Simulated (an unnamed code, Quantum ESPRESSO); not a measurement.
# Gate doping of 1T-HfO2, 1 layer, part 3 of 7

How rigid are the bands of 1T-HfO2, 1 layer under field-effect doping?

Quantum ESPRESSO 7.5; plane-wave DFT, LDA, GBRV ultrasoft pseudopotentials; geometry by the unnamed code with PAW datasets.

So far. Step 3 (Ground state: neutral sheet, no gate): The run needed 22 iterations to bring the estimated error under 1e-07 Ry.

**6. Bands along a path: neutral sheet, no gate**

A bands run reads the converged density and follows the path given under K_POINTS.

The input, g0.bands.in:

```
&control
  prefix = 'g0.bands'
  outdir = './out'
  pseudo_dir = './pseudo'
  calculation = 'bands'
  tefield = .true.
  dipfield = .true.
/
&system
  ibrav = 0
  nat = 3
  ntyp = 2
  ecutwfc = 40
  ecutrho = 200
  occupations = 'smearing'
  smearing = 'fd'
  degauss = 0.004
  edir = 3
  emaxpos = 0.224555
  eopreg = 0.01
  eamp = 0.0
  nbnd = 18
/
&electrons
  conv_thr = 1e-07
  mixing_beta = 0.4
  electron_maxstep = 120
  mixing_mode = 'local-TF'
/
ATOMIC_SPECIES
  O   15.9990  o_lda_v1.2.uspp.F.UPF
  Hf  178.4900  hf_lda_v1.uspp.F.UPF
CELL_PARAMETERS angstrom
  3.25155018058187 0.00000000000000 -0.00000000000000
  -1.62577509029093 2.81592505806378 -0.00000000000000
  -0.00000000000000 -0.00000000000000 24.51859087590000
ATOMIC_POSITIONS crystal
  O   0.666666666667 0.333333333333 0.460436276589
  Hf  0.000000000000 0.000000000000 0.499999989377
  O   0.333333333333 0.666666666667 0.539563734035
K_POINTS crystal_b
4
  0.0000000000 0.0000000000 0.0000000000 14
  0.5000000000 0.0000000000 0.0000000000 14
  0.3333333333 0.3333333333 0.0000000000 14
  0.0000000000 0.0000000000 0.0000000000 1
```

On the command line:

```
cp -r out/g0.save out/g0.bands.save
cp out/g0.xml out/g0.bands.xml
OMP_NUM_THREADS=1 mpirun -n 4 pw.x -nk 4 -in g0.bands.in > g0.bands.out
```

Log:

```text
[banner, memory and clock lines left out]
Program PWSCF v.7.5 starts

          URL

     Presently no symmetry can be used with electric field

     Atomic positions and unit cell read from directory:
     ./out/g0.bands.save/

     G-vector sticks info

     bravais-lattice index     =            0
     lattice parameter (alat)  =       6.1445  a.u.
     unit-cell volume          =    1514.9687 (a.u.)^3
     number of atoms/cell      =            3
     number of atomic types    =            2
     number of electrons       =        24.00
     number of Kohn-Sham states=           18
     kinetic-energy cutoff     =      40.0000  Ry
     charge density cutoff     =     200.0000  Ry
     Exchange-correlation= SLA  PZ   NOGX NOGC
                           (   1   1   0   0   0   0   0)

     celldm(1)=   6.144539  celldm(2)=   0.000000  celldm(3)=   0.000000
     celldm(4)=   0.000000  celldm(5)=   0.000000  celldm(6)=   0.000000

     crystal axes: (cart. coord. in units of alat)
               a(1) = (   1.000000   0.000000  -0.000000 )
               a(2) = (  -0.500000   0.866025  -0.000000 )
               a(3) = (  -0.000000  -0.000000   7.540585 )

     reciprocal axes: (cart. coord. in units 2 pi/alat)
               b(1) = (  1.000000  0.577350  0.000000 )
               b(2) = (  0.000000  1.154701  0.000000 )
               b(3) = (  0.000000  0.000000  0.132616 )

     PseudoPot. # 1 for O  read from file:
     ./pseudo/o_lda_v1.2.uspp.F.UPF
     Pseudo is Ultrasoft + core correction, Zval =  6.0
     Generated by new atomic code, or converted to UPF format
     Using radial grid of  737 points,  5 beta functions with:
                l(1) =   0
                l(2) =   0
                l(3) =   1
                l(4) =   1
                l(5) =   2
     Q(r) pseudized with  8 coefficients,  rinner =    0.900   0.900   0.900
                                                       0.900   0.900

     PseudoPot. # 2 for Hf read from file:
     ./pseudo/hf_lda_v1.uspp.F.UPF
     Pseudo is Ultrasoft + core correction, Zval = 12.0
     Generated by new atomic code, or converted to UPF format
     Using radial grid of  921 points,  8 beta functions with:
                l(1) =   0
                l(2) =   0
                l(3) =   0
                l(4) =   1
                l(5) =   1
                l(6) =   2
                l(7) =   2
                l(8) =   3
     Q(r) pseudized with  6 coefficients,  rinner =    1.200   1.200   1.200
                                                       1.200   1.200   1.200
                                                       1.200

     atomic species   valence    mass     pseudopotential
     O                 6.00    15.99900     O ( 1.00)
     Hf               12.00   178.49000     Hf( 1.00)

     No symmetry found

   Cartesian axes

     site n.     atom                  positions (alat units)
         1        O      tau(   1) = (   0.5000000   0.2886751   3.4719589  )
         2        Hf     tau(   2) = (   0.0000000   0.0000000   3.7702925  )
         3        O      tau(   3) = (  -0.0000000   0.5773503   4.0686263  )

     number of k points=    43  Fermi-Dirac smearing, width (Ry)=  0.0040
                       cart. coord. in units 2pi/alat
        k(    1) = (   0.0000000   0.0000000   0.0000000), wk =   0.0465116
        k(    2) = (   0.0357143   0.0206197   0.0000000), wk =   0.0465116
        k(    3) = (   0.0714286   0.0412393   0.0000000), wk =   0.0465116
        k(    4) = (   0.1071429   0.0618590   0.0000000), wk =   0.0465116
        k(    5) = (   0.1428571   0.0824786   0.0000000), wk =   0.0465116
        k(    6) = (   0.1785714   0.1030983   0.0000000), wk =   0.0465116
        k(    7) = (   0.2142857   0.1237179   0.0000000), wk =   0.0465116
        k(    8) = (   0.2500000   0.1443376   0.0000000), wk =   0.0465116
        k(    9) = (   0.2857143   0.1649572   0.0000000), wk =   0.0465116
        k(   10) = (   0.3214286   0.1855769   0.0000000), wk =   0.0465116
        k(   11) = (   0.3571429   0.2061965   0.0000000), wk =   0.0465116
        k(   12) = (   0.3928571   0.2268162   0.0000000), wk =   0.0465116
        k(   13) = (   0.4285714   0.2474358   0.0000000), wk =   0.0465116
        k(   14) = (   0.4642857   0.2680555   0.0000000), wk =   0.0465116
        k(   15) = (   0.5000000   0.2886751   0.0000000), wk =   0.0465116
        k(   16) = (   0.4880952   0.3092948   0.0000000), wk =   0.0465116
        k(   17) = (   0.4761905   0.3299144   0.0000000), wk =   0.0465116
        k(   18) = (   0.4642857   0.3505341   0.0000000), wk =   0.0465116
        k(   19) = (   0.4523810   0.3711537   0.0000000), wk =   0.0465116
        k(   20) = (   0.4404762   0.3917734   0.0000000), wk =   0.0465116
        k(   21) = (   0.4285714   0.4123930   0.0000000), wk =   0.0465116
        k(   22) = (   0.4166667   0.4330127   0.0000000), wk =   0.0465116
        k(   23) = (   0.4047619   0.4536324   0.0000000), wk =   0.0465116
        k(   24) = (   0.3928571   0.4742520   0.0000000), wk =   0.0465116
        k(   25) = (   0.3809524   0.4948717   0.0000000), wk =   0.0465116
        k(   26) = (   0.3690476   0.5154913   0.0000000), wk =   0.0465116
        k(   27) = (   0.3571429   0.5361110   0.0000000), wk =   0.0465116
        k(   28) = (   0.3452381   0.5567306   0.0000000), wk =   0.0465116
        k(   29) = (   0.3333333   0.5773503   0.0000000), wk =   0.0465116
        k(   30) = (   0.3095238   0.5361110   0.0000000), wk =   0.0465116
        k(   31) = (   0.2857143   0.4948717   0.0000000), wk =   0.0465116
        k(   32) = (   0.2619048   0.4536324   0.0000000), wk =   0.0465116
        k(   33) = (   0.2380952   0.4123930   0.0000000), wk =   0.0465116
        k(   34) = (   0.2142857   0.3711537   0.0000000), wk =   0.0465116
        k(   35) = (   0.1904762   0.3299144   0.0000000), wk =   0.0465116
        k(   36) = (   0.1666667   0.2886751   0.0000000), wk =   0.0465116
        k(   37) = (   0.1428571   0.2474358   0.0000000), wk =   0.0465116
        k(   38) = (   0.1190476   0.2061965   0.0000000), wk =   0.0465116
        k(   39) = (   0.0952381   0.1649572   0.0000000), wk =   0.0465116
        k(   40) = (   0.0714286   0.1237179   0.0000000), wk =   0.0465116
        k(   41) = (   0.0476190   0.0824786   0.0000000), wk =   0.0465116
        k(   42) = (   0.0238095   0.0412393   0.0000000), wk =   0.0465116
        k(   43) = (   0.0000000   0.0000000   0.0000000), wk =   0.0465116

     Dense  grid:    72323 G-vectors     FFT dimensions: (  27,  27, 216)

     Smooth grid:    51919 G-vectors     FFT dimensions: (  25,  25, 192)

[...]
3.1510   3.5228

          k = 0.3214 0.1856 0.0000 (  6455 PWs)   bands (ev):

   -65.4494 -34.4890 -34.2186 -34.0182 -21.2791 -20.6179  -9.0965  -8.1414
    -7.9921  -6.9497  -6.3877  -5.5408  -0.5871   0.7279   1.1012   2.7506
     3.5295   3.9192

          k = 0.3571 0.2062 0.0000 (  6488 PWs)   bands (ev):

   -65.4461 -34.5590 -34.2026 -34.0323 -21.3056 -20.5150  -9.2921  -8.0586
    -7.8354  -6.8240  -6.4152  -5.6123  -0.6149   0.6647   1.2677   3.0461
     3.9375   4.3595

          k = 0.3929 0.2268 0.0000 (  6478 PWs)   bands (ev):

   -65.4433 -34.6167 -34.1889 -34.0439 -21.3490 -20.4055  -9.4734  -8.0006
    -7.6545  -6.7170  -6.4213  -5.7021  -0.6444   0.5994   1.4025   3.3941
     4.3637   4.8395

          k = 0.4286 0.2474 0.0000 (  6484 PWs)   bands (ev):

   -65.4411 -34.6597 -34.1785 -34.0527 -21.3890 -20.3144  -9.6164  -7.9648
    -7.4684  -6.6661  -6.4148  -5.7804  -0.6723   0.5435   1.5016   3.7696
     4.7878   5.3089

          k = 0.4643 0.2681 0.0000 (  6482 PWs)   bands (ev):

   -65.4398 -34.6862 -34.1721 -34.0581 -21.4159 -20.2550  -9.7070  -7.9462
    -7.3085  -6.6802  -6.4059  -5.8239  -0.6929   0.5061   1.5623   4.1132
     5.1479   5.4215

          k = 0.5000 0.2887 0.0000 (  6504 PWs)   bands (ev):

   -65.4394 -34.6952 -34.1700 -34.0600 -21.4253 -20.2345  -9.7380  -7.9405
    -7.2377  -6.7041  -6.4019  -5.8355  -0.7005   0.4929   1.5827   4.2758
     5.2641   5.4308

          k = 0.4881 0.3093 0.0000 (  6494 PWs)   bands (ev):

   -65.4393 -34.6937 -34.1697 -34.0630 -21.4201 -20.2387  -9.7287  -7.9484
    -7.2265  -6.7100  -6.4114  -5.8365  -0.6921   0.4917   1.5730   4.2800
     5.1744   5.4729

          k = 0.4762 0.3299 0.0000 (  6480 PWs)   bands (ev):

   -65.4392 -34.6891 -34.1692 -34.0720 -21.4046 -20.2510  -9.7009  -7.9703
    -7.1947  -6.7306  -6.4361  -5.8394  -0.6683   0.4886   1.5448   4.2926
     5.0481   5.4932

          k = 0.4643 0.3505 0.0000 (  6490 PWs)   bands (ev):

   -65.4389 -34.6817 -34.1683 -34.0869 -21.3793 -20.2712  -9.6550  -8.0020
    -7.1469  -6.7738  -6.4662  -5.8445  -0.6323   0.4850   1.5006   4.3130
     4.9325   5.5253

          k = 0.4524 0.3712 0.0000 (  6498 PWs)   bands (ev):

   -65.4386 -34.6714 -34.1671 -34.1072 -21.3448 -20.2989  -9.5916  -8.0390
    -7.0879  -6.8477  -6.4900  -5.8522  -0.5893   0.4834   1.4442   4.3402
     4.8313   5.5700

          k = 0.4405 0.3918 0.0000 (  6498 PWs)   bands (ev):

   -65.4382 -34.6583 -34.1656 -34.1322 -21.3021 -20.3333  -9.5115  -8.0778
    -7.0220  -6.9533  -6.5027  -5.8629  -0.5455   0.4870   1.3800   4.3729
     4.7447   5.6271

          k = 0.4286 0.4124 0.0000 (  6506 PWs)   bands (ev):

   -65.4378 -34.6426 -34.1640 -34.1614 -21.2523 -20.3735  -9.4159  -8.1156
    -7.0844  -6.9524  -6.5063  -5.8773  -0.5073   0.4990   1.3119   4.4093
     4.6720   5.6963

          k = 0.4167 0.4330 0.0000 (  6482 PWs)   bands (ev):

   -65.4373 -34.6243 -34.1939 -34.1621 -21.1967 -20.4188  -9.3061  -8.1508
    -7.2333  -6.8812  -6.5042  -5.8960  -0.4795   0.5220   1.2437   4.4472
     4.6128   5.7772

          k = 0.4048 0.4536 0.0000 (  6480 PWs)   bands (ev):

   -65.4368 -34.6038 -34.2291 -34.1602 -21.1369 -20.4680  -9.1841  -8.1825
    -7.3934  -6.8103  -6.4993  -5.9193  -0.4649   0.5567   1.1779   4.4838
     4.5669   5.8692

          k = 0.3929 0.4743 0.0000 (  6476 PWs)   bands (ev):

   -65.4363 -34.5810 -34.2658 -34.1583 -21.0744 -20.5199  -9.0518  -8.2100
    -7.5591  -6.7407  -6.4934  -5.9475  -0.4628   0.6016   1.1161   4.5166
     4.5344   5.9709

          k = 0.3810 0.4949 0.0000 (  6482 PWs)   bands (ev):

   -65.4359 -34.5564 -34.3034 -34.1566 -21.0108 -20.5736  -8.9118  -8.2331
    -7.7257  -6.6738  -6.4882  -5.9801  -0.4703   0.6536   1.0591   4.5150
     4.5430   6.0806

          k = 0.3690 0.5155 0.0000 (  6478 PWs)   bands (ev):

   -65.4355 -34.5301 -34.3408 -34.1551 -20.9480 -20.6277  -8.7672  -8.2519
    -7.8891  -6.6112  -6.4847  -6.0156  -0.4832   0.7088   1.0066   4.5084
     4.5608   6.1946

          k = 0.3571 0.5361 0.0000 (  6488 PWs)   bands (ev):

   -65.4352 -34.5023 -34.3772 -34.1540 -20.8877 -20.6811  -8.6215  -8.2665
    -8.0454  -6.5559  -6.4838  -6.0506  -0.4969   0.7640   0.9577   4.5135
     4.5685   6.3055

          k = 0.3452 0.5567 0.0000 (  6494 PWs)   bands (ev):

   -65.4350 -34.4733 -34.4117 -34.1532 -20.8316 -20.7326  -8.4804  -8.2772
    -8.1895  -6.5134  -6.4861  -6.0788  -0.5075   0.8166   0.9110   4.5283
     4.5648   6.3976

          k = 0.3333 0.5774 0.0000 (  6492 PWs)   bands (ev):

   -65.4349 -34.4435 -34.4435 -34.1530 -20.7821 -20.7805  -8.3822  -8.2850
    -8.2840  -6.4926  -6.4915  -6.0904  -0.5116   0.8649   0.8651   4.5490
     4.5491   6.4385

          k = 0.3095 0.5361 0.0000 (  6504 PWs)   bands (ev):

   -65.4352 -34.4964 -34.3821 -34.1542 -20.8660 -20.7042  -8.5676  -8.2913
    -8.0816  -6.5314  -6.5148  -6.0396  -0.4916   0.7696   0.9478   4.4790
     4.5820   6.2398

          k = 0.2857 0.4949 0.0000 (  6494 PWs)   bands (ev):

   -65.4363 -34.5311 -34.3206 -34.1579 -20.9282 -20.6668  -8.7231  -8.2937
    -7.9083  -6.6363  -6.5501  -5.9211  -0.4279   0.6628   1.0151   4.3528
     4.5286   5.8488

          k = 0.2619 0.4536 0.0000 (  6476 PWs)   bands (ev):

   -65.4381 -34.5444 -34.2622 -34.1631 -20.9629 -20.6760  -8.8012  -8.3016
    -7.8250  -6.7442  -6.5972  -5.7820  -0.3257   0.5418   1.0738   4.1649
     4.2909   5.5183

          k = 0.2381 0.4124 0.0000 (  6476 PWs)   bands (ev):

   -65.4408 -34.5347 -34.2168 -34.1619 -20.9672 -20.7345  -8.7994  -8.3277
    -7.8332  -6.8169  -6.6609  -5.6467  -0.2010   0.4084   1.1246   3.8972
     3.9165   5.0981

          k = 0.2143 0.3712 0.0000 (  6490 PWs)   bands (ev):

   -65.4442 -34.5021 -34.2094 -34.1303 -20.9406 -20.8403  -8.7248  -8.3821
    -7.9137  -6.8307  -6.7471  -5.5324  -0.0743   0.2673   1.1557   3.4643
     3.6222   4.5171

          k = 0.1905 0.3299 0.0000 (  6468 PWs)   bands (ev):

   -65.4483 -34.4483 -34.2229 -34.0858 -20.9871 -20.8848  -8.5969  -8.4651
    -8.0395  -6.8485  -6.7780  -5.4550   0.0325   0.1253   1.1490   3.0659
     3.3037   3.9966

          k = 0.1667 0.2887 0.0000 (  6472 PWs)   bands (ev):

   -65.4527 -34.3767 -34.2418 -34.0441 -21.1649 -20.8041  -8.5665  -8.4593
    -8.1812  -6.9314  -6.6665  -5.4270  -0.0104   0.0976   1.0947   2.7338
     2.9801   3.5374

          k = 0.1429 0.2474 0.0000 (  6432 PWs)   bands (ev):

   -65.4574 -34.2922 -34.2625 -34.0078 -21.3612 -20.7050  -8.6723  -8.4262
    -8.2676  -6.9333  -6.5126  -5.4542  -0.1319   0.1033   0.9963   2.4757
     2.6716   3.1386

          k = 0.1190 0.2062 0.0000 (  6432 PWs)   bands (ev):

   -65.4620 -34.2833 -34.2015 -33.9774 -21.5618 -20.5958  -8.7703  -8.5489
    -8.2885  -6.7992  -6.3362  -5.5316  -0.2329   0.0479   0.8513   2.2815
     2.4037   2.8020

          k = 0.0952 0.1650 0.0000 (  6430 PWs)   bands (ev):

   -65.4662 -34.3027 -34.1118 -33.9530 -21.7522 -20.4863  -8.8528  -8.6879
    -8.3616  -6.5461  -6.1603  -5.6411  -0.3090  -0.0493   0.6491   2.1309
     2.1950   2.5335

          k = 0.0714 0.1237 0.0000 (  6445 PWs)   bands (ev):

   -65.4698 -34.3193 -34.0311 -33.9345 -21.9182 -20.3868  -8.9157  -8.8111
    -8.4594  -6.2413  -6.0203  -5.7432  -0.3599  -0.1625   0.4029   2.0079
     2.0408   2.3399

          k = 0.0476 0.0825 0.0000 (  6469 PWs)   bands (ev):

   -65.4725 -34.3321 -33.9669 -33.9215 -22.0471 -20.3071  -8.9586  -8.9076
    -8.5461  -5.9934  -5.9540  -5.7523  -0.3888  -0.2735   0.1666   1.9110
     1.9267   2.2182

          k = 0.0238 0.0412 0.0000 (  6487 PWs)   bands (ev):

   -65.4743 -34.3401 -33.9256 -33.9138 -22.1289 -20.2556  -8.9829  -8.9694
    -8.6032  -6.0434  -5.7469  -5.6960  -0.4019  -0.3661   0.0058   1.8478
     1.8531   2.1533

          k = 0.0000 0.0000 0.0000 (  6525 PWs)   bands (ev):

   -65.4749 -34.3429 -33.9114 -33.9114 -22.1569 -20.2378  -8.9907  -8.9907
    -8.6229  -6.0672  -5.6709  -5.6709  -0.4056  -0.4056  -0.0481   1.8257
     1.8275   2.1329

     XML data file, pseudopotentials, collected wavefunctions

[key lines of the parts left out:]
Dipole field          0.0000 Ry au,
```

Numbers from this step:

| Quantity | Value |
| --- | --- |
| valence top, on the run's zero | -5.427 eV |
| conduction bottom, on the run's zero | -0.7005 eV |
| gap by band count | 4.727 eV |

Band numbers count within the set of bands kept for display. The electronic bands at the labelled points (eV, zero at the highest filled level of the SCF mesh; v1 is the highest filled band, c1 the lowest empty one):

```
  point     v4     v3     v2     v1    c1    c2    c3
      Γ  -3.19  -0.64  -0.24  -0.24  5.02  5.02  5.38
halfway  -2.75  -1.64  -0.83  -0.09  4.89  6.12  6.22
      M  -1.81  -1.28  -0.97  -0.41  4.73  5.92  7.01
halfway  -1.81  -1.45  -1.08  -0.47  4.95  5.95  6.67
      K  -2.86  -1.06  -1.06  -0.66  4.92  6.29  6.29
halfway  -2.75  -1.50  -1.24   0.00  5.42  5.53  6.52
      Γ  -3.19  -0.64  -0.24  -0.24  5.02  5.02  5.38
```

The electronic bands as a text plot (rows in eV):

```
    6.8 |              +++++++++++++++         +++++
    6.3 |       ++++++++              +++++++++     +++++++
    5.8 |    ++++++     ++++++++++++++        +++++        ++
    5.4 |+++++++                               ++++++++++++++++++
    4.9 |++++++++++++++++++++++++++++++++++++++          ++++++++
    4.4 |
    3.9 |
    3.5 |
    3.0 |
    2.5 |
    2.1 |
    1.6 |
    1.1 |
    0.6 |
    0.2 |                                          *****
   -0.3 |*****************************      *******     *********
   -0.8 |*****  ***************       ******            *********
   -1.2 |     ***      ************************************
   -1.7 |        ******    *********                ****
   -2.2 |              ****         **        ***
   -2.7 |       *******************************  ********
   -3.1 |***********                  ******** ******************
   -3.6 |**************             **        ***        ********
   -4.1 |              *************
         Γ                   M           K                      Γ
```

Along this path the valence top lies between K and Γ and the conduction bottom at M.

[end of part 3 of 7]

[Logs are printed without paths, hosts, clocks, repeated set-up lines and the standing remarks that a program may print on its own settings, such as how far it seeks lower states.]

[Hosts, paths, dates, database ids (printed as entryN), source tags and the programs' standing remarks are cut or masked in the printed files.]

[Maps of the electrostatic potential energy from the unnamed code leave out the sawtooth potential of an applied field or a dipole correction, so their vacuum need not be flat; planar profiles and work functions include it.]
